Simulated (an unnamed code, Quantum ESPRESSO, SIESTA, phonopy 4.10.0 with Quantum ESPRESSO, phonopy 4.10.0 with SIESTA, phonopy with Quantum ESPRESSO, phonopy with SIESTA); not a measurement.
## BaNb (Pm-3m): converging finite-displacement phonons

Aim: how the phonons of BaNb (Pm-3m) from displaced cells move with one setting, and at what cost.

Method: DFT PBEsol, plane waves, GBRV ultrasoft pseudopotentials (first level), in Quantum ESPRESSO 7.5.

The structure was built from a prototype and need not be the compound's stable phase.

### Step 1. The starting structure

The structure is cubic, space group Pm-3m (No. 221). Conventional cell: a = 4.253 Å, b = 4.253 Å, c = 4.253 Å, α = 90.00°, β = 90.00°, γ = 90.00°. Ba has 8 Nb at 3.68 Å nearest. Nearest to Nb lie 8 Ba at 3.68 Å. Farther neighbours are not listed.

### Step 2. A first look

A cheap run with smearing and empty bands tells whether the crystal has a gap, which sets the smearing width and the k meshes later on.

This step: DFT PBEsol, scalar-relativistic, plane waves, PAW; PAW set soft_1 (unnamed code).

File input.yaml:

```yaml
crystal:
  lattice:
    - [4.25339982, 0.0, 0.0]
    - [0.0, 4.25339982, 0.0]
    - [0.0, 0.0, 4.25339982]
  atoms:
    - { symbol: Ba, position: [0.0, 0.0, 0.0] }
    - { symbol: Nb, position: [0.5, 0.5, 0.5] }
kpoints:
  mp_grid: { grid: [4, 4, 4] }
hamiltonian:
  xc: pbesol
  pseudopotentials: { kind: paw, paw: { folder: soft_1 }, xc_functional: pbe }
scf:
  occupations: { method: gaussian, width: 0.1 }
output:
  forces: true
  stress: true
  eigenvalues: true
```

The run is started by

```bash
dft run input.yaml --threads 4 --pin off --max-ram 9216MiB --backend cpu --events-out ev --progress --plain --runs-dir out
```

Numbers of over 12 decimals in the logs are rounded to 6 here.

The log of the run:

```text
Engine: dft, x86_64-unknown-linux-gnu
Pseudopotentials: kind: paw
Pseudopotential: Ba, paw, valence charge 10, recommended cutoff 420 eV (normal), soft_1/Ba.paw
Pseudopotential: Nb, paw, valence charge 13, recommended cutoff 420 eV (normal), soft_1/Nb.paw
Functional definition: PBEsol
  exchange = pbesol_x
  correlation = pbesol_c
Crystal: 2 atoms, lattice volume = 76.950 Å³
Basis set: ecut = 420 eV, 1503 PW (Γ), exchange–correlation on 60×60×60 points (8 copies of the dense FFT grid, shifted against one another)
Bands: 16, of which v1, the nominal top of the filled ones, is band 12 counted from 1 (11 counted from 0)
Symmetry: 48 space group operations
Space group: Pm-3m (ITA 221), of the structure as read, at distance tolerance 4.3e-5 Å
k-points: 10 of 64
Non-local potential: Ba, projectors of the file, l = 0: 3, l = 1: 2, l = 2: 2, l = 3: 2
Non-local potential: Nb, projectors of the file, l = 0: 3, l = 1: 2, l = 2: 2, l = 3: 1
[...]
E_ewald      = -1644.879376
  E_core_change = 0.340147  (= ΣΔE_core)
  E_smearing   = -0.054036  (= −TS)
  E_closure    = 0.000000  (closes the sum)
  Σ components = -10354.493072   (vs F -10354.493072, Δ=0.00e0)
--- Forces (eV/Å), atoms counted from 1 ---
  atom   1  Ba    -0.00000000    -0.00000000    -0.00000000
  atom   2  Nb     0.00000000     0.00000000    -0.00000000
  max |Σ_I F_I| component: 4.24e-30 eV/Å
--- Stress (GPa, compression-positive) ---
       -7.347610       0.000000       0.000000
        0.000000      -7.347610      -0.000000
        0.000000       0.000000      -7.347610
  P = ⅓ Tr σ = -7.3476 GPa (-73.476 kbar)
--- Band table (eV; the first three rows and the last of 10) ---
  k-point 0: bands = [... 8 lower, 4.8843, 7.1028, 7.1028, 8.8272, 8.8272, 8.8272, 11.5500, 11.5500]
  k-point 1: bands = [... 8 lower, 5.6729, 7.3972, 7.5516, 8.7593, 8.7593, 8.9312, 10.8075, 11.1230]
  k-point 2: bands = [... 8 lower, 7.1754, 7.4911, 7.8244, 8.7251, 8.7251, 9.0448, 9.7827, 10.0039]
  k-point 9: bands = [... 8 lower, 8.3722, 8.3722, 8.3722, 8.4512, 8.4512, 8.4512, 9.6651, 9.6651]
[key lines of the parts left out:]
SCF converged after 9 iterations
Free energy (F): -10354.493072 eV
Fermi energy:    8.361285 eV
```

The job ended after 0.63 s (4 threads of Intel Xeon at 2.70GHz, shared host; peak memory 0.36 GiB).

Worked out from the results:

```yaml
pressure: -7.348 GPa
volume_per_atom: 38.48 Å³
gap_on_the_k_mesh: 0 eV
```

No gap opens on this mesh, so smearing is kept; the start stands at -7.3 GPa.

### Step 3. Relaxing the cell, Quantum ESPRESSO PBEsol

A level has its own equilibrium cell, which is sought here; levels that aren't relaxed below take the first one's cell. Plane waves with GBRV ultrasoft potentials: the basis doesn't move with the atoms and converges with the cutoff.

This step: DFT PBEsol, plane waves, GBRV ultrasoft pseudopotentials (Quantum ESPRESSO 7.5).

File relax.py:

```python
import os
import numpy as np
from ase.io import read, write
from ase.calculators.espresso import Espresso, EspressoProfile
from ase.constraints import FixSymmetry
from ase.optimize import BFGS
from ase.filters import FrechetCellFilter

def calculator(label):
    return Espresso(profile=EspressoProfile(command='mpirun -n 4 pw.x -nk 4', pseudo_dir=os.path.abspath('pseudo')), directory=label,
                    pseudopotentials={'Ba': 'Ba.upf', 'Nb': 'Nb.upf'}, kpts=(10, 10, 10),
                    input_data=dict(ecutwfc=54.0, ecutrho=324.0, occupations='smearing', smearing='fd', degauss=0.00735, conv_thr=1e-10,
                                    mixing_beta=0.7, electron_maxstep=200, tprnfor=True, tstress=True, disk_io='none'))

atoms = read('POSCAR')
atoms.set_constraint(FixSymmetry(atoms, symprec=1e-3))
atoms.calc = calculator('relax')
opt = BFGS(FrechetCellFilter(atoms), trajectory='relax.traj')
if not opt.run(fmax=0.002, steps=80):
    raise RuntimeError('relaxation not converged')
print('cell', atoms.cell.cellpar().round(4), 'volume per atom', round(atoms.get_volume() / len(atoms), 4))
```

File POSCAR:

```
Ba Nb
 1.0000000000000000
     4.2533998200000003    0.0000000000000000    0.0000000000000000
     0.0000000000000000    4.2533998200000003    0.0000000000000000
     0.0000000000000000    0.0000000000000000    4.2533998200000003
 Ba  Nb 
   1   1
Direct
  0.0000000000000000  0.0000000000000000  0.0000000000000000
  0.5000000000000000  0.5000000000000000  0.5000000000000000
```

The run is started by

```bash
python relax.py
```

The log of the run:

```text
[clock times left out]
Step          Energy          fmax
BFGS:    0    -2555.555180        1.739740
BFGS:    1    -2555.680725        1.639185
BFGS:    2    -2556.338794        0.409528
BFGS:    3    -2556.354932        0.263128
BFGS:    4    -2556.364755        0.018671
BFGS:    5    -2556.364781        0.000639
cell [ 3.7216  3.7216  3.7216 90.     90.     90.    ] volume per atom 25.7725
```

Relaxation path:

```
step  energy less that of the first step (eV)  volume (Å³)
   1                                   0.0000        76.95
   2                                  -0.1255        74.13
   3                                  -0.7836        54.92
   4                                  -0.7998        49.70
   5                                  -0.8096        51.68
   6                                  -0.8096        51.55
```

| cell as run | before | after | change |
| --- | --- | --- | --- |
| a (Å) | 4.253 | 3.722 | -12.5 % |
| b (Å) | 4.253 | 3.722 | -12.5 % |
| c (Å) | 4.253 | 3.722 | -12.5 % |
| volume (Å³/atom) | 38.48 | 25.77 | -33.0 % |

Final coordinates:

```
CELL_PARAMETERS angstrom
3.72160 0.00000 0.00000
0.00000 3.72160 0.00000
0.00000 0.00000 3.72160
ATOMIC_POSITIONS crystal
Ba 0.00000 0.00000 0.00000
Nb 0.50000 0.50000 0.50000
```

Numbers from this step:

- volume per atom: 25.77 Å³

The cutoff is raised for this step, since the stress converges more slowly than the forces and a low one would shrink the cell.

### Step 4. Forces on displaced atoms, Quantum ESPRESSO PBEsol (own cell)

At the zone centre all cells move alike, so single atoms of the unit cell are moved, by 0.02 Å along the few directions that symmetry leaves unlike. A plane-wave run of another program serves as the yardstick of the series.

File forces.py:

```python
import os
import numpy as np
from ase.io import read, write
from ase.calculators.espresso import Espresso, EspressoProfile
from glob import glob

def calculator(label):
    return Espresso(profile=EspressoProfile(command='mpirun -n 4 pw.x -nk 4', pseudo_dir=os.path.abspath('pseudo')), directory=label,
                    pseudopotentials={'Ba': 'Ba.upf', 'Nb': 'Nb.upf'}, kpts=(10, 10, 10),
                    input_data=dict(ecutwfc=40.0, ecutrho=240.0, occupations='smearing', smearing='fd', degauss=0.00735, conv_thr=1e-10,
                                    mixing_beta=0.7, electron_maxstep=200, tprnfor=True, tstress=False, disk_io='none'))

forces = []
for name in sorted(glob('POSCAR-*')):
    atoms = read(name, format='vasp')
    atoms.calc = calculator(name.replace('POSCAR', 'disp'))
    forces.append(atoms.get_forces())
    print(name, 'energy', round(atoms.get_potential_energy(), 6), 'eV  largest force', round(float(abs(forces[-1]).max()), 5), 'eV/A', flush=True)
np.save('forces.npy', np.array(forces))
```

File POSCAR:

```
Ba Nb
 1.0000000000000000
     3.7215951000000009    0.0000000000000000    0.0000000000000000
     0.0000000000000000    3.7215951000000009    0.0000000000000000
     0.0000000000000000    0.0000000000000000    3.7215951000000009
 Ba  Nb 
   1   1
Direct
  0.0000000000000000  0.0000000000000000  0.0000000000000000
  0.5000000000000000  0.5000000000000000  0.5000000000000000
```

File displace.py:

```python
import phonopy
from phonopy.interface.calculator import read_crystal_structure, write_supercells_with_displacements

cell, info = read_crystal_structure('POSCAR', interface_mode='vasp')
ph = phonopy.Phonopy(cell, supercell_matrix=[1, 1, 1], primitive_matrix='P')
ph.generate_displacements(distance=0.02)
write_supercells_with_displacements('vasp', ph.supercell, ph.supercells_with_displacements)
ph.save('phonopy_disp.yaml')
print(len(ph.supercells_with_displacements), 'displaced supercells of', len(ph.supercell), 'atoms')
```

The run is started by

```bash
python displace.py
python forces.py
```

The log of the run:

```text
POSCAR-001 energy -2556.350966 eV  largest force 0.07465 eV/A
POSCAR-002 energy -2556.350958 eV  largest force 0.07502 eV/A
```

The largest force component is 0.075 eV/Å. The forces are taken at 40 Ry, well under the cutoff of the relaxation, so they carry a larger basis error.

### Step 5. Force constants by phonopy, Quantum ESPRESSO PBEsol (own cell)

Forces over shifts give the constants, symmetry fills in the rest, and the drift of the forces is removed so that the acoustic modes vanish at Γ.

File phonons.py:

```python
import numpy as np
import phonopy

ph = phonopy.load('phonopy_disp.yaml', produce_fc=False, is_nac=False)
f = np.load('forces.npy')
ph.forces = f - f.mean(axis=1, keepdims=True)
ph.produce_force_constants()
ph.symmetrize_force_constants()
ph.run_qpoints([[0, 0, 0]])
print('THz', np.round(ph.qpoints.frequencies[0], 3))
ph.set_irreps([0, 0, 0], degeneracy_tolerance=0.05)
ph.show_irreps()
```

The run is started by

```bash
python phonons.py
```

The log of the run:

```text
THz [-0.    -0.     0.     4.062  4.062  4.062]

-------------------------------
  Irreducible representations
-------------------------------
q-point: [0. 0. 0.]
Point group: m-3m
Point group at q-point: m-3m

Original rotation matrices:

     1         2         3         4         5         6
 --------  --------  --------  --------  --------  --------
  1  0  0  -1  0  0   0 -1  0   0  1  0  -1  0  0   1  0  0
  0  1  0   0 -1  0   1  0  0  -1  0  0   0 -1  0   0  1  0
  0  0  1   0  0 -1   0  0  1   0  0 -1   0  0  1   0  0 -1

     7         8         9        10        11        12
 --------  --------  --------  --------  --------  --------
  0  1  0   0 -1  0   1  0  0  -1  0  0   0 -1  0   0  1  0
 -1  0  0   1  0  0   0 -1  0   0  1  0  -1  0  0   1  0  0
  0  0  1   0  0 -1   0  0 -1   0  0  1   0  0 -1   0  0  1

    13        14        15        16        17        18
 --------  --------  --------  --------  --------  --------
 -1  0  0   1  0  0   0  1  0   0 -1  0   0  0  1   0  0 -1
  0  1  0   0 -1  0   1  0  0  -1  0  0   1  0  0  -1  0  0
  0  0 -1   0  0  1   0  0 -1   0  0  1   0  1  0   0 -1  0

    19        20        21        22        23        24
 --------  --------  --------  --------  --------  --------
  0  0  1   0  0 -1   0  0  1   0  0 -1   0  0  1   0  0 -1
  0 -1  0   0  1  0  -1  0  0   1  0  0   0  1  0   0 -1  0
  1  0  0  -1  0  0   0 -1  0   0  1  0  -1  0  0   1  0  0

    25        26        27        28        29        30
 --------  --------  --------  --------  --------  --------
  0  0 -1   0  0  1   0  0 -1   0  0  1   0  0 -1   0  0  1
  1  0  0  -1  0  0   0 -1  0   0  1  0  -1  0  0   1  0  0
  0 -1  0   0  1  0  -1  0  0   1  0  0   0  1  0   0 -1  0

    31        32        33        34        35        36
 --------  --------  --------  --------  --------  --------
  0  0 -1   0  0  1   0  1  0   0 -1  0   1  0  0  -1  0  0
[...]
37        38        39        40        41        42
 --------  --------  --------  --------  --------  --------
[...]
43        44        45        46        47        48
 --------  --------  --------  --------  --------  --------
[...]
Transformation matrix:

 1.000  0.000  0.000
 0.000  1.000  0.000
 0.000  0.000  1.000

Rotation matrices after transformation matrix:

     E         i        C4        S4       C4^2       sgh
 --------  --------  --------  --------  --------  --------
[...]
C4        S4       C4^2       sgh       C2        sgd
 --------  --------  --------  --------  --------  --------
[...]
C4^2       sgh       C2        sgd       C3        S6
 --------  --------  --------  --------  --------  --------
[...]
C2        sgd       C3        S6        C4        S4
 --------  --------  --------  --------  --------  --------
[...]
C3        S6        C2        sgd       C3        S6
 --------  --------  --------  --------  --------  --------
[...]
C4        S4        C3        S6        C4        S4
 --------  --------  --------  --------  --------  --------
[...]
0  1  0   0 -1  0   0  0  1   0  0 -1   0  0  1   0  0 -1
  1  0  0  -1  0  0   1  0  0  -1  0  0   0 -1  0   0  1  0

    C3        S6        C2        sgd       C3        S6
 --------  --------  --------  --------  --------  --------
  0 -1  0   0  1  0  -1  0  0   1  0  0   0 -1  0   0  1  0
  0  0  1   0  0 -1   0  0  1   0  0 -1   0  0 -1   0  0  1
 -1  0  0   1  0  0   0  1  0   0 -1  0   1  0  0  -1  0  0

    C2        sgd       C3        S6        C4        S4
 --------  --------  --------  --------  --------  --------
 -1  0  0   1  0  0   0  1  0   0 -1  0   1  0  0  -1  0  0
  0  0 -1   0  0  1   0  0 -1   0  0  1   0  0 -1   0  0  1
  0 -1  0   0  1  0  -1  0  0   1  0  0   0  1  0   0 -1  0

Character table:

  1 (  -0.000): T1u
    ( 3,   0.0) ( 3, 180.0) ( 1,   0.0) ( 1, 180.0) ( 1, 180.0) ( 1,   0.0)
    ( 1,   0.0) ( 1, 180.0) ( 1, 180.0) ( 1,   0.0) ( 1, 180.0) ( 1,   0.0)
    ( 1, 180.0) ( 1,   0.0) ( 1, 180.0) ( 1,   0.0) ( 0,   0.0) ( 0,   0.0)
    ( 1, 180.0) ( 1,   0.0) ( 0,   0.0) ( 0,   0.0) ( 1,   0.0) ( 1, 180.0)
    ( 0,   0.0) ( 0,   0.0) ( 1, 180.0) ( 1,   0.0) ( 0,   0.0) ( 0,   0.0)
    ( 1,   0.0) ( 1, 180.0) ( 0,   0.0) ( 0,   0.0) ( 1,   0.0) ( 1, 180.0)
    ( 0,   0.0) ( 0,   0.0) ( 1, 180.0) ( 1,   0.0) ( 0,   0.0) ( 0,   0.0)
    ( 1, 180.0) ( 1,   0.0) ( 0,   0.0) ( 0,   0.0) ( 1,   0.0) ( 1, 180.0)

  4 (   4.062): T1u
    ( 3,   0.0) ( 3, 180.0) ( 1,   0.0) ( 1, 180.0) ( 1, 180.0) ( 1,   0.0)
    ( 1,   0.0) ( 1, 180.0) ( 1, 180.0) ( 1,   0.0) ( 1, 180.0) ( 1,   0.0)
    ( 1, 180.0) ( 1,   0.0) ( 1, 180.0) ( 1,   0.0) ( 0,   0.0) ( 0,   0.0)
    ( 1, 180.0) ( 1,   0.0) ( 0,   0.0) ( 0,   0.0) ( 1,   0.0) ( 1, 180.0)
    ( 0,   0.0) ( 0,   0.0) ( 1, 180.0) ( 1,   0.0) ( 0,   0.0) ( 0,   0.0)
    ( 1,   0.0) ( 1, 180.0) ( 0,   0.0) ( 0,   0.0) ( 1,   0.0) ( 1, 180.0)
    ( 0,   0.0) ( 0,   0.0) ( 1, 180.0) ( 1,   0.0) ( 0,   0.0) ( 0,   0.0)
    ( 1, 180.0) ( 1,   0.0) ( 0,   0.0) ( 0,   0.0) ( 1,   0.0) ( 1, 180.0)
```

Numbers from this step:

```yaml
highest_optical_zone_centre_mode_no_lo_to_term: 135.5 cm⁻¹
lowest_optical_zone_centre_mode: 135.5 cm⁻¹
```

No LO-TO term; unit eigenvectors of the mass-weighted matrix. The modes at Γ (shares of kinetic energy by element, %):

| mode | frequency (cm⁻¹) | symmetry | Ba % | Nb % |
| --- | --- | --- | --- | --- |
| 1 | 0.0 | T1u | 60 | 40 |
| 2 | 0.0 | T1u | 60 | 40 |
| 3 | 0.0 | T1u | 60 | 40 |
| 4 | 135.5 | T1u | 40 | 60 |
| 5 | 135.5 | T1u | 40 | 60 |
| 6 | 135.5 | T1u | 40 | 60 |

Displacements in mode 5 (135.5 cm⁻¹), the largest set to 1:
```
Ba1  0.00  0.00 -0.68
Nb2  0.00  0.00  1.00
```

The lowest optical mode at Γ lies at 136 cm⁻¹.

### Step 6. Displaced cells, basis TZP

Each added shell lets the density follow the moving atom better, at a higher cost. Strictly confined atomic orbitals (TZP) keep the basis small; forces then carry an error of the basis and a ripple from the real-space grid.

This step: DFT PBEsol, numerical atomic orbitals (TZP), PseudoDojo norm-conserving pseudopotentials converted to PSML (SIESTA 5.4.2).

File forces.py:

```python
import os
import numpy as np
from ase.io import read, write
from ase.units import Rydberg
from ase.calculators.siesta import Siesta
from ase.calculators.siesta.parameters import Species
from glob import glob

def calculator(label):
    return Siesta(label='siesta', directory=label, command='mpirun -n 4 siesta < PREFIX.fdf > PREFIX.out', xc='PBEsol', basis_set='TZP',
                  energy_shift=0.02 * Rydberg, mesh_cutoff=800 * Rydberg, spin='non-polarized', pseudo_path=os.path.abspath('pseudo'), symlink_pseudos=True,
                  species=[Species(symbol=e, basis_set='TZP', pseudopotential=e + '.psml') for e in ['Ba', 'Nb']],
                  fdf_arguments={'kgrid.MonkhorstPack': ['12 0 0 0.0', '0 12 0 0.0', '0 0 12 0.0'], 'SCF.DM.Tolerance': 1e-6, 'MaxSCFIterations': 200, 'SCF.MustConverge': True,
                                 'ElectronicTemperature': '0.1 eV', 'SCF.Mixer.Weight': 0.2, 'SCF.Mixer.History': 8, 'Diag.ParallelOverK': True,
                                 'Grid.CellSampling': ['0.5 0.5 0.0', '0.5 0.0 0.5', '0.0 0.5 0.5']})

forces = []
for name in sorted(glob('POSCAR-*')):
    atoms = read(name, format='vasp')
    atoms.calc = calculator(name.replace('POSCAR', 'disp'))
    forces.append(atoms.get_forces())
    print(name, 'energy', round(atoms.get_potential_energy(), 6), 'eV  largest force', round(float(abs(forces[-1]).max()), 5), 'eV/A', flush=True)
np.save('forces.npy', np.array(forces))
```

POSCAR is that of step 4.

displace.py is that of step 4.

The run is started by

```bash
python displace.py
python forces.py
```

The log of the run:

```text
POSCAR-001 energy -2449.581177 eV  largest force 0.16027 eV/A
POSCAR-002 energy -2449.581188 eV  largest force 0.1614 eV/A
```

The largest force component is 0.16 eV/Å.

### Step 7. Force constants by phonopy, basis TZP

phonons.py is that of step 5.

The run is started by

```bash
python phonons.py
```

The log of the run:

```text
THz [0.   0.   0.   5.95 5.95 5.95]

-------------------------------
  Irreducible representations
-------------------------------
q-point: [0. 0. 0.]
Point group: m-3m
Point group at q-point: m-3m

Original rotation matrices:

     1         2         3         4         5         6
 --------  --------  --------  --------  --------  --------
  1  0  0  -1  0  0   0 -1  0   0  1  0  -1  0  0   1  0  0
  0  1  0   0 -1  0   1  0  0  -1  0  0   0 -1  0   0  1  0
  0  0  1   0  0 -1   0  0  1   0  0 -1   0  0  1   0  0 -1

     7         8         9        10        11        12
 --------  --------  --------  --------  --------  --------
[...]
13        14        15        16        17        18
 --------  --------  --------  --------  --------  --------
[...]
37        38        39        40        41        42
[...]
43        44        45        46        47        48
[...]
Transformation matrix:

 1.000  0.000  0.000
 0.000  1.000  0.000
 0.000  0.000  1.000

Rotation matrices after transformation matrix:

[...]
C4        S4       C4^2       sgh       C2        sgd
[...]
C4^2       sgh       C2        sgd       C3        S6
[...]
C2        sgd       C3        S6        C4        S4
[...]
C3        S6        C2        sgd       C3        S6
[...]
C4        S4        C3        S6        C4        S4
[...]
C3        S6        C2        sgd       C3        S6
 --------  --------  --------  --------  --------  --------
[...]
C2        sgd       C3        S6        C4        S4
 --------  --------  --------  --------  --------  --------
[...]
0  0 -1   0  0  1   0  0 -1   0  0  1   0  0 -1   0  0  1
  0 -1  0   0  1  0  -1  0  0   1  0  0   0  1  0   0 -1  0

Character table:

  1 (   0.000): T1u
    ( 3,   0.0) ( 3, 180.0) ( 1,   0.0) ( 1, 180.0) ( 1, 180.0) ( 1,   0.0)
    ( 1,   0.0) ( 1, 180.0) ( 1, 180.0) ( 1,   0.0) ( 1, 180.0) ( 1,   0.0)
    ( 1, 180.0) ( 1,   0.0) ( 1, 180.0) ( 1,   0.0) ( 0,   0.0) ( 0,   0.0)
[...]
4 (   5.950): T1u
[...]
( 0,   0.0) ( 0,   0.0) ( 1, 180.0) ( 1,   0.0) ( 0,   0.0) ( 0,   0.0)
    ( 1, 180.0) ( 1,   0.0) ( 0,   0.0) ( 0,   0.0) ( 1,   0.0) ( 1, 180.0)
```

The highest optical mode goes from 136 cm⁻¹ in the first run to 198 cm⁻¹ in the same cell.

### Step 8. The two compared: Quantum ESPRESSO PBEsol GBRV ultrasoft 40 (own cell) and SIESTA PBEsol TZP

Both runs label their modes, so like is set beside like.

Worked out from the results:

- root-mean-square difference: 62.96 cm⁻¹
- largest difference: 62.96 cm⁻¹

Optical modes, paired by symmetry label. Frequencies side by side, by row:

| q (reciprocal lattice) | mode | Quantum ESPRESSO PBEsol GBRV ultrasoft 40 (own cell) (cm⁻¹) | SIESTA PBEsol TZP (cm⁻¹) |
| --- | --- | --- | --- |
| 0 0 0 | 4 | 135.5 | 198.5 |
| 0 0 0 | 5 | 135.5 | 198.5 |
| 0 0 0 | 6 | 135.5 | 198.5 |

The largest difference on the solved modes is 63.0 cm⁻¹, 46 % of the first level's highest frequency, on a mode that goes from 136 to 198 cm⁻¹.

[end of part 1 of 3]

[Host names and launcher messages were left out of these logs when they were recorded.]

[Logs are printed without paths, hosts, clocks, repeated set-up lines and the standing remarks that a program may print on its own settings, such as how far it seeks lower states.]

[Hosts, paths, dates, database ids (printed as entryN), source tags and the programs' standing remarks are cut or masked in the printed files.]
